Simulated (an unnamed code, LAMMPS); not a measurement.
# How settings change the result for Fe33Al30Si37 (at. %) with crystalline order left by the classical run (82 atoms), part 3 of 3

Aim: see how far forces, energy and pressure of Fe33Al30Si37 (at. %) with crystalline order left by the classical run (82 atoms) move when the settings change, and what each change costs. A setting counts as converged where the r.m.s. difference of forces stays under 1 % of the r.m.s. force.

unnamed code; Kohn-Sham DFT, PBE, PAW (set soft_2), plane waves.

The cell: 27 Fe, 25 Al and 30 Si. The quench rate of 50 K/ps is orders of magnitude faster than experiment. The network of bonds at the start is that of the classical potential that made the cell. Sampling is at Γ alone, for a cell whose shortest periodic width is 11 Å.

So far. Step 6 (Dispersion D3(BJ)): Forces differ from the reference by 60 meV/Å r.m.s., 7.3 % of their size; the pressure by -2.7 GPa. The program warns that the dispersion model switches parameters near this geometry, so part of the change in forces and pressure may be an artefact. Step 7 (Cutoff 600 eV): Forces differ from the reference by 0.31 meV/Å r.m.s., 0.038 % of their size, well within a tolerance of 1 %; the energy by -1.2 meV/atom.

## (8) Functional RPBE

This functional strengthens the gradient correction of exchange, which tends to weaken binding against PBE.

This step: Kohn-Sham DFT, RPBE, PAW (set soft_2), plane waves (unnamed code).

The input, input.yaml:

```yaml
crystal:
  lattice:
    - [11.27055, 0.0, 0.0]
    - [0.0, 11.27055, 0.0]
    - [0.0, 0.0, 11.27055]
  atoms:
    [... the 82 atom lines of step 3 ...]
magnetization:
  spin_polarized: true
kpoints:
  mp_grid: { grid: [1, 1, 1] }
hamiltonian:
  xc: rpbe
scf:
  occupations: { method: fermi_dirac, width: 0.05 }
output:
  forces: true
  stress: true
  populations: true
  dos:
    method: { smearing: { sigma: 0.15 } }
    de: 0.1
    projected: { site_lists: { Al: [Al], Fe: [Fe], Si: [Si] } }
  eigenvalues: true
```

Started as:

```
> dft run input.yaml --threads 4 --pin off --max-ram 8192MiB --backend cpu --events-out ev --progress --plain --runs-dir out
```

Numbers of over 12 decimals in the logs are rounded to 6 here.

The log of the run:

```text
[...]
Crystal: 82 atoms, lattice volume = 1431.645 Å³
Basis set: ecut = 420 eV, 28017 PW (Γ), exchange–correlation on 160×160×160 points (8 copies of the dense FFT grid, shifted against one another)
Bands: 426, of which v1, the nominal top of the filled ones, is band 314 counted from 1 (313 counted from 0)
Symmetry: 1 space group operations
[...]
k-points: 1
[...]
Starting moments: Σ|m| = 59.4 μB on 27 of 82 sites
[...]
SCF iter   1: F=—  HF=-153811.987207 eV  |F-HF|=—  |Δ(HF+E_count)|=         —  Δρ=1.39e-1 (↑2.60e-2 ↓1.39e-1)  dr2=1.43e3  dr2_m=5.62e1  M=22.014 μB ∫|m|=28.461 μB  β_m=0.30  ethr=3.10e-3  ⟨swp⟩=7.0  Hψ=3812  notcnv=0  defer=63
[...]
SCF iter   3: F=—  HF=-153779.072468 eV  |F-HF|=—  |Δ(HF+E_count)|=    2.06e1  Δρ=7.67e-2 (↑7.47e-2 ↓7.67e-2)  dr2=6.67e2  dr2_m=1.36e1  M=30.430 μB ∫|m|=35.971 μB  β_m=0.30  ethr=3.10e-3  ⟨swp⟩=4.5  Hψ=1827  notcnv=0  defer=114
[...]
SCF iter  15: F=—  HF=-153756.315269 eV  |F-HF|=—  |Δ(HF+E_count)|=   1.19e-2  Δρ=2.65e-3 (↑1.19e-3 ↓2.65e-3)  dr2=2.38e-1  dr2_m=1.61e-2  M=43.996 μB ∫|m|=52.827 μB  β_m=0.30  ethr=3.27e-5  ⟨swp⟩=2.5  Hψ=1385  notcnv=0  defer=117
[...]
spin-set hold released at iteration 15 (site moments' squared step at or under half its running peak, from the soft ceiling on): the magnetisation degrees of freedom join the quasi-Newton model from the next iteration; the mixer history was flushed
SCF iter  16: F=—  HF=-153756.364311 eV  |F-HF|=—  |Δ(HF+E_count)|=   4.90e-2  Δρ=5.00e-3 (↑2.38e-3 ↓5.00e-3)  dr2=1.03e0  dr2_m=3.34e-2  M=44.029 μB ∫|m|=52.895 μB  β_m=0.15  ethr=3.27e-5  ⟨swp⟩=2.5  Hψ=1177  notcnv=0  defer=117  recentre
SCF iter  17: F=—  HF=-153756.329315 eV  |F-HF|=—  |Δ(HF+E_count)|=   3.50e-2  Δρ=2.13e-3 (↑1.04e-3 ↓2.13e-3)  dr2=1.55e-1  dr2_m=1.26e-2  M=44.035 μB ∫|m|=52.898 μB  β_m=0.04  ethr=3.27e-5  ⟨swp⟩=2.5  Hψ=1134  notcnv=0  defer=117
[...]
SCF iter  48: F=—  HF=-153756.383167 eV  |F-HF|=—  |Δ(HF+E_count)|=   4.32e-8  Δρ=3.12e-6 (↑1.47e-6 ↓3.12e-6)  dr2=3.74e-7  dr2_m=1.92e-8  M=44.528 μB ∫|m|=53.637 μB  β_m=0.23  ethr=3.74e-11  ⟨swp⟩=2.0  Hψ=872  notcnv=0  defer=117
SCF iter  49: F=-153756.383167 eV  HF=-153756.383167 eV  |F-HF|=3.50e-8  |Δ(HF+E_count)|=   1.07e-8  Δρ=1.12e-6 (↑6.02e-7 ↓1.12e-6)  dr2=6.53e-8  dr2_m=2.74e-9  M=44.528 μB ∫|m|=53.637 μB  ethr=1.59e-11  ⟨swp⟩=12.5  Hψ=4201  notcnv=0
SCF 1 converged in 49 iterations: F = -153756.383167 eV  dr2 = 6.53e-8
[...]
SCF converged after 49 iterations
Magnetization: 44.5283 μB (335.7641 up, 291.2359 down)
Absolute magnetization: 53.6568 μB (∫|ρ↑−ρ↓|, with the PAW one-centre terms)
[...]
Per-site moments (μB) at R_I (Å): [(1.504842, 0.897380), (1.493298, 0.938250), (1.639728, 0.914311), (1.801272, 0.937413), (1.873423, 0.942007), [...]
Free energy (F): -153756.383167 eV
[...]
Internal energy: -153755.917940 eV  (E = F + TS)
E sigma→0 (E₀):  -153756.150554 eV
Entropy (-TS):   -0.465227 eV (-5.673 meV/atom)
Fermi energy:    8.805740 eV
[...]
Σ components = -153756.383167   (vs F -153756.383167, Δ=0.00e0)
--- Forces (eV/Å), atoms counted from 1 ---
  atom   1  Fe    -1.58614763     0.63374165    -0.93982706
  atom   2  Fe     0.99888615    -0.67671935     0.08091960
  atom   3  Fe    -0.77523761    -0.20724761    -1.21548329
  atom   4  Fe     0.67514417    -0.07688761    -0.11942418
[...]
atom  82  Si    -1.36406420    -0.72096815    -0.11040860
  max |Σ_I F_I| component: 2.28e-5 eV/Å
--- Stress (GPa, compression-positive) ---
        4.752483      -0.881226      -0.319544
       -0.881226       0.210304       0.269007
       -0.319545       0.269007       0.550166
  P = ⅓ Tr σ = 1.8377 GPa (18.377 kbar)
--- Band table (eV) ---
[...]
--- Löwdin populations: 82 sites ---
  site symbol       q [e]    m [muB]
     0     Fe     15.6661     1.5958
     1     Fe     15.6642     1.5484
     2     Fe     15.6389     1.7451
[...]
81     Si      4.1499    -0.1016
  spilling = 0.011877 (of n_electrons = 627.000000)
```

Elapsed: 4.1 min, on 4 threads of Arm Neoverse N1, shared host; peak memory 3.4 GiB; 16 min of CPU time.

Forces differ from the reference by 80 meV/Å r.m.s., 9.7 % of their size; the pressure by +2.2 GPa.

## (9) A run with a doubtful setting

A doubtful change is made on purpose, to see how the program answers.

This step: Kohn-Sham DFT, PBE, PAW (set soft_2), localised support functions (medium) (unnamed code).

input.yaml, the sections that differ from step 8:

```yaml
hamiltonian:
  xc: pbe
scf:
  occupations: { method: fermi_dirac, width: 0.05 }
  eigensolver: { kind: { support_functions: { accuracy: medium, radius: 1.5 } } }
  max_iter: 60
output:
  forces: true
# crystal, magnetization, kpoints: as in step 8
```

The log of the run:

```text
Warning: scf.eigensolver.kind.support_functions: disabling space-group detection — the functions' gradient is summed over unrotated k-points, so no spatial operation reduces the k-mesh or symmetrises the density; time reversal is kept, so that k and −k are solved as one point where they differ and the mesh holds both, and exact exchange and, on two spinor components, a DFT+U term hold to it where the run has them: [...]
Warning: no check for spin states of lower energy is made in this run (scf.lower_state_search: light). The run can end over another state (by tenths of an eV in cells tried, by over 1 eV under hybrids) or in an unstable one: set starting moments, hold other totals of two channels (2 μB apart; [...]
settings of this run that can trade accuracy for cost: scf.eigensolver.kind.support_functions [...]
Engine: dft, aarch64-unknown-linux-gnu
Pseudopotentials: kind: paw
Pseudopotential: Fe, paw, valence charge 16, recommended cutoff 420 eV (normal), Fe.paw
Pseudopotential: Al, paw, valence charge 3, recommended cutoff 420 eV (normal), Al.paw
Pseudopotential: Si, paw, valence charge 4, recommended cutoff 420 eV (normal), Si.paw
[... 5 lines on functional and potentials left out ...]
Error: SCF: the radius of support functions is under 3.63 Å, the least for these sites at the functions' level (scf.eigensolver.kind.support_functions.accuracy). Use scf.eigensolver.kind: auto, or type scf.eigensolver.kind.support_functions.radius at least as long, [...]
```

Wall time 3.2 s (4 threads); peak memory 0.33 GiB.

The program refuses radii under 3.63 Å for these atoms at this level.

## (10) What each setting buys

Each row is set against the plane-wave reference (Kohn-Sham DFT, PBE, PAW (set soft_2), plane waves; r.m.s. force component 0.822 eV/Å). Energies are set beside the reference only for runs with its functional, potentials and electron count. The program adds a Pulay correction for the finite basis to its stress, so pressure follows the cutoff otherwise than in a code without one. Times are for 4 threads of Arm Neoverse N1, shared host. The reference's time includes Bader charges and grids, which some other runs skip.

| run | Δ force, r.m.s. (meV/Å) | share of r.m.s. force (%) | Δ energy (meV/atom) | Δ pressure (GPa) | cycles | time | host memory (GiB) | moment (μB) |
| --- | --- | --- | --- | --- | --- | --- | --- | --- |
| reference | - | - | - | - | 49 | 13 min | 3.4 | 43.7 |
| cutoff 300 eV | 44.2 | 5.38 | 150 | 0.774 | 48 | 2.8 min | 2.2 | 44.1 |
| functional revPBE | 58.5 | 7.12 | - | 1.65 | 55 | 4.8 min | 3.4 | 44.3 |
| dispersion D3(BJ) ‡ | 59.8 | 7.28 | - | -2.69 | 49 | 4.3 min | 3.3 | 43.7 |
| cutoff 600 eV | 0.31 | 0.0378 | -1.20 | -0.0023 | 51 | 6.5 min | 5.4 | 43.8 |
| functional RPBE | 80.1 | 9.75 | - | 2.23 | 49 | 4.1 min | 3.4 | 44.5 |

‡ The program warns that the dispersion model switches parameters near this geometry, so part of these differences may be an artefact.

## (11) The reference in detail

The comparisons rest on this run, so its electronic structure is set out here.

Length of the force by element:

| element | coordination | atoms | mean length of the force (eV/Å) | spread | least | most |
| --- | --- | --- | --- | --- | --- | --- |
| Al | all | 25 | 0.792 | 0.410 | 0.0708 | 1.68 |
| Fe | all | 27 | 1.31 | 0.500 | 0.303 | 2.26 |
| Si | all | 30 | 1.68 | 0.520 | 0.560 | 2.79 |

Intrinsic-atomic-orbital charges by element:

| element | coordination | atoms | mean charge (e) | spread | least | most |
| --- | --- | --- | --- | --- | --- | --- |
| Al | all | 25 | 0.0269 | 0.049 | -0.0443 | 0.127 |
| Fe | all | 27 | 0.209 | 0.0602 | 0.137 | 0.458 |
| Si | all | 30 | -0.210 | 0.0535 | -0.347 | -0.115 |

Magnetic moments by element:

| element | coordination | atoms | mean moment (μB) | spread | least | most |
| --- | --- | --- | --- | --- | --- | --- |
| Al | all | 25 | -0.013 | 0.008 | -0.0297 | 5.0e-4 |
| Fe | all | 27 | 1.68 | 0.289 | 1.21 | 2.70 |
| Si | all | 30 | -0.0358 | 0.0167 | -0.0647 | -0.0016 |

Bader charges by element:

| element | coordination | atoms | mean Bader charge (e) | spread | least | most |
| --- | --- | --- | --- | --- | --- | --- |
| Al | all | 25 | 0.601 | 0.257 | -0.116 | 1.02 |
| Fe | all | 27 | -0.0754 | 0.0907 | -0.209 | 0.248 |
| Si | all | 30 | -0.433 | 0.698 | -2.34 | 0.151 |

Density of states as counts of states in windows of 1 eV (from the Fermi level), total and the larger projections:

| from (eV) | to (eV) | total up | total down | Fe d | Si p | Al p | Si s | Al s |
| --- | --- | --- | --- | --- | --- | --- | --- | --- |
| -14 | -12 | 0.0 | 0.0 | 0.0 | 0.0 | 0.0 | 0.0 | 0.0 |
| -12 | -11 | 1.0 | 1.0 | 0.0 | 0.1 | 0.0 | 0.8 | 0.2 |
| -11 | -10 | 5.1 | 5.1 | 0.1 | 1.1 | 1.1 | 4.1 | 1.2 |
| -10 | -9 | 9.3 | 9.2 | 0.5 | 1.8 | 3.3 | 8.4 | 1.8 |
| -9 | -8 | 8.6 | 8.6 | 1.5 | 1.9 | 2.0 | 9.1 | 1.5 |
| -8 | -7 | 9.2 | 9.1 | 2.6 | 2.5 | 2.4 | 7.8 | 2.0 |
| -7 | -6 | 5.3 | 5.0 | 0.8 | 2.6 | 2.5 | 2.0 | 2.2 |
| -6 | -5 | 16.9 | 11.9 | 5.9 | 10.6 | 4.7 | 1.7 | 3.4 |
| -5 | -4 | 23.3 | 19.7 | 13.4 | 14.7 | 7.0 | 1.8 | 3.1 |
| -4 | -3 | 38.4 | 19.9 | 32.6 | 15.5 | 5.5 | 0.9 | 1.6 |
| -3 | -2 | 35.2 | 32.0 | 43.5 | 12.9 | 5.8 | 1.2 | 1.6 |
| -2 | -1 | 56.0 | 30.1 | 61.9 | 10.0 | 7.7 | 1.5 | 2.5 |
| -1 | 0 | 19.5 | 32.8 | 30.0 | 8.0 | 7.1 | 2.0 | 2.8 |
| 0 | 1 | 21.8 | 47.1 | 38.3 | 11.6 | 8.8 | 2.5 | 3.8 |
| 1 | 2 | 18.2 | 29.1 | 14.7 | 12.2 | 9.2 | 2.6 | 3.8 |
| 2 | 3 | 18.5 | 18.8 | 6.6 | 12.6 | 7.8 | 2.8 | 2.3 |
| 3 | 4 | 18.4 | 19.4 | 5.3 | 11.3 | 8.6 | 2.0 | 2.2 |

The curve was stored every 0.10 eV, coarse against its broadening of 0.08 eV, so these counts are rough.

The stored curve holds about 412 of the 627 electrons; the rest, give or take the few that broadening carries across the Fermi level, lie in deeper levels below its range.

The levels nearest the highest filled one (over half full), pooled over k-points and spins:

| level less the highest filled one (eV) | occupation |
| --- | --- |
| -0.0714 | 0.891 |
| -0.0701 | 0.889 |
| -0.0428 | 0.822 |
| -0.0174 | 0.736 |
| -0.0039 | 0.68 |
| 0 | 0.663 |
| 0.0371 | 0.484 |
| 0.0378 | 0.48 |
| 0.0558 | 0.392 |
| 0.0755 | 0.303 |
| 0.0819 | 0.276 |
| 0.113 | 0.17 |

Spin density in the ac plane at fractional y = 0.180, with atoms of Fe and Al and Si within 0.2 Å of it.

Ten even steps from '0' (0.0 e/Å³) to '9' (2.7 e/Å³), each cell a mean:
```
00000000000000000000000000000000
00000000000000000000000000013310
00000000000000000000000000015510
00000000000000000000000000001100
00000000000000000000000000000000
12000000000000000000000000000000
79300000000000000000000000000001
45200000000000000000000000000000
00000000000000000000000000000000
00000000000000000000000000000000
00000000000000000000000000001100
00000000000000000000000000001100
00000000000000000000000000000000
00000000000000000000000000000000
00000000000000000000000000000000
00000000000000000000000000000000
00000000000000000000000000000000
00000000000000000000000000000000
00000000000000000000000000000000
00000000000000000000000000000000
00001000000000000000000000000000
00000000000000000000000000000000
00000000000000000000000000000000
00000000000000000000000000000000
```
Columns run along a (11.3 Å), rows up along c (11.3 Å). Atoms in or near the plane, at fractional coordinates: Fe at (0.03, 0.71), Al at (0.34, 0.48), Al at (0.65, 0.22), Si at (0.83, 0.70), Si at (0.34, 0.72).

Valence density in the ac plane at fractional y = 0.180, with atoms of Fe and Al and Si within 0.2 Å of it. It is the smooth field of the valence electrons, not physical close to the nuclei.

Values in e/Å³, 13 rows by 16 columns, each cell a mean:
```
 0  0  0  0  0  0  0  0  0  0  0  0  0  1  3  1
 0  0  0  0  0  0  0  0  0  0  0  0  0  1  8  2
 1  0  0  0  0  0  0  0  0  0  0  0  0  0  0  0
16  4  0  0  0  0  0  0  0  0  0  0  0  0  0  2
 3  1  0  0  0  0  0  0  0  0  0  0  0  0  0  1
 0  0  0  0  0  0  0  0  0  0  0  0  0  0  1  1
 0  0  0  0  0  0  0  0  0  0  0  0  0  0  2  1
 0  0  0  0  0  0  0  0  0  0  0  0  0  0  0  0
 1  0  0  0  0  0  0  0  0  0  0  0  0  0  0  0
 0  0  0  0  0  0  0  0  0  0  0  0  0  0  0  0
 0  0  0  0  0  0  0  0  0  0  0  0  0  0  0  0
 0  1  1  0  0  0  0  0  0  0  0  0  0  0  0  0
 0  0  0  0  0  0  0  0  0  0  0  0  0  0  0  0
```
Columns run along a (11.3 Å), rows up along c (11.3 Å). Atoms in or near the plane, at fractional coordinates: Fe at (0.03, 0.71), Al at (0.34, 0.48), Al at (0.65, 0.22), Si at (0.83, 0.70), Si at (0.34, 0.72).

Mean intrinsic-atomic-orbital charges: Al +0.03, Fe +0.21, Si -0.21 e. Charges this small depend on the projection, at times even in sign. The cell holds a total moment of 43.7 μB; no search proves this magnetic order the lowest. Mean Bader charges: Al +0.60, Fe -0.08, Si -0.43 e. Within 0.4 eV of the Fermi level the largest share is Fe d (59 % of the projected weight).

## (12) Local order

Bonds and neighbours are counted at the geometry of the runs.

Density 3.51 g/cm³, 17.46 Å³ an atom.

Pair distribution functions g(r), in bins of 0.2 Å:

| r (Å) | total | Si-Si | Si-Fe | Si-Al | Fe-Fe | Fe-Al | Al-Al |
| --- | --- | --- | --- | --- | --- | --- | --- |
| 2.10 | 0.25 | 0.00 | 1.04 | 0.00 | 0.00 | 0.00 | 0.00 |
| 2.30 | 2.44 | 0.00 | 9.27 | 0.55 | 0.83 | 0.00 | 0.00 |
| 2.50 | 2.62 | 0.00 | 5.16 | 2.02 | 7.05 | 0.00 | 1.67 |
| 2.70 | 1.78 | 0.37 | 0.19 | 2.02 | 4.83 | 0.00 | 7.62 |
| 2.90 | 0.83 | 0.74 | 0.00 | 0.92 | 1.46 | 0.00 | 3.97 |
| 3.10 | 1.35 | 3.68 | 0.00 | 0.23 | 5.51 | 0.43 | 1.35 |
| 3.30 | 0.56 | 1.65 | 0.00 | 0.28 | 1.88 | 0.15 | 0.52 |
| 3.50 | 0.44 | 0.41 | 0.34 | 0.62 | 0.12 | 0.42 | 0.74 |
| 3.70 | 0.94 | 2.19 | 1.77 | 0.56 | 0.11 | 0.19 | 0.53 |
| 3.90 | 1.05 | 2.08 | 2.19 | 0.80 | 0.00 | 0.33 | 0.00 |
| 4.10 | 0.54 | 0.30 | 0.73 | 0.72 | 0.09 | 0.45 | 0.67 |
| 4.30 | 0.94 | 1.49 | 0.15 | 1.10 | 1.83 | 0.77 | 1.07 |
| 4.50 | 1.19 | 1.58 | 0.21 | 1.16 | 2.40 | 1.00 | 2.25 |
| 4.70 | 0.79 | 0.41 | 0.69 | 0.89 | 0.21 | 0.84 | 1.91 |
| 4.90 | 1.48 | 0.37 | 3.78 | 0.73 | 1.10 | 0.70 | 0.99 |
| 5.10 | 1.81 | 0.39 | 3.65 | 1.25 | 3.71 | 0.46 | 1.11 |
| 5.30 | 0.92 | 0.32 | 0.63 | 0.73 | 1.64 | 0.93 | 2.08 |
| 5.50 | 0.58 | 0.58 | 0.21 | 0.65 | 0.21 | 0.92 | 1.08 |

A closer look about Si77, which bears the longest force: 13 atoms, nearest first, numbered in the order of the input, with positions taken from that point.

| atom | x | y | z | distance (Å) | intrinsic-atomic-orbital charge (e) | moment (μB) | Fx | Fy | Fz (eV/Å) |
| --- | --- | --- | --- | --- | --- | --- | --- | --- | --- |
| Si77 | 0.00 | 0.00 | 0.00 | 0.00 | -0.18 | -0.05 | 2.70 | 0.52 | 0.49 |
| Fe7 | -2.21 | -0.03 | 0.07 | 2.21 | 0.22 | 1.72 | -1.82 | -0.16 | -0.38 |
| Fe23 | -0.91 | -0.39 | -2.02 | 2.25 | 0.16 | 1.62 | 0.22 | 0.00 | -1.35 |
| Fe10 | -0.77 | -2.15 | 0.43 | 2.32 | 0.23 | 1.75 | 0.31 | -0.24 | -0.40 |
| Fe4 | -0.99 | 2.10 | -0.35 | 2.35 | 0.26 | 1.76 | 0.58 | -0.09 | -0.13 |
| Fe19 | -0.84 | 0.42 | 2.23 | 2.42 | 0.23 | 1.69 | 1.31 | 0.81 | 0.22 |
| Al38 | 2.61 | 0.50 | -0.37 | 2.68 | 0.03 | -0.01 | -0.93 | -0.37 | 0.25 |
| Si79 | 0.02 | -1.71 | 2.56 | 3.08 | -0.20 | -0.05 | 1.96 | -0.28 | 0.66 |
| Si78 | -0.07 | -2.50 | -1.84 | 3.11 | -0.31 | -0.04 | 1.87 | -0.42 | -0.40 |
| Si62 | -0.03 | 1.67 | -2.71 | 3.18 | -0.35 | -0.04 | 1.74 | 0.08 | -0.22 |
| Si64 | -0.15 | 2.72 | 1.84 | 3.29 | -0.22 | -0.04 | 1.15 | -0.06 | -0.48 |
| Al43 | 2.59 | -1.64 | 1.31 | 3.34 | 0.07 | -0.01 | -0.55 | -0.26 | 0.11 |
| Al29 | 2.44 | -2.10 | -1.23 | 3.45 | 0.01 | 0.00 | -0.93 | -0.43 | -0.09 |

## (13) What came out

| Quantity | Value |
| --- | --- |
| free energy per atom | -1871.4871 eV/atom |
| pressure | -0.3951 GPa |
| r.m.s. force component | 0.8216 eV/Å |
| wall time of the 6 DFT runs | 35 min |

Tightening the reference moves its forces by 0.038 % with a cutoff of 600 eV, within the tolerance. No finished run tests a denser k-mesh on its own, so convergence there is open, and in a cell without a clear gap sampling can be the largest error. Of the other numerical variants, cutoff 300 eV (5.4 %) lies over 1 %. Dispersion D3(BJ) (7.3 %) is in doubt, since the dispersion model switches parameters near this geometry. Among the changes of functional, dispersion, potentials or spin set against this reference that can be judged, functional RPBE moves the forces most, by 80 meV/Å r.m.s. (9.7 %). Left aside here: dispersion D3(BJ) (60 meV/Å).

24 levels are partly filled, by over 2 % (at Γ alone): no clear gap opens at this level. Levels of broken or missing bonds inside a gap of the host would look the same. The cell holds a total moment of 43.7 μB; no search proves this magnetic order the lowest.

**Limits.** The force components of 0.82 eV/Å r.m.s. come partly from thermal motion and partly from the difference between the classical potential and DFT. The run was spin polarised, started with 27 parallel moments, ending at 43.7 μB in the cell; that starting order needn't be the real material's, and it bears on forces, charges and levels. The stress is far from hydrostatic: its diagonal is 2.7, -2.1, -1.8 GPa, compression counted positive. The pressure of a single frame lacks the kinetic term.

[Logs are printed without paths, hosts, clocks, repeated set-up lines and the standing remarks that a program may print on its own settings, such as how far it seeks lower states.]

[Hosts, paths, dates, database ids (printed as entryN), source tags and the programs' standing remarks are cut or masked in the printed files.]
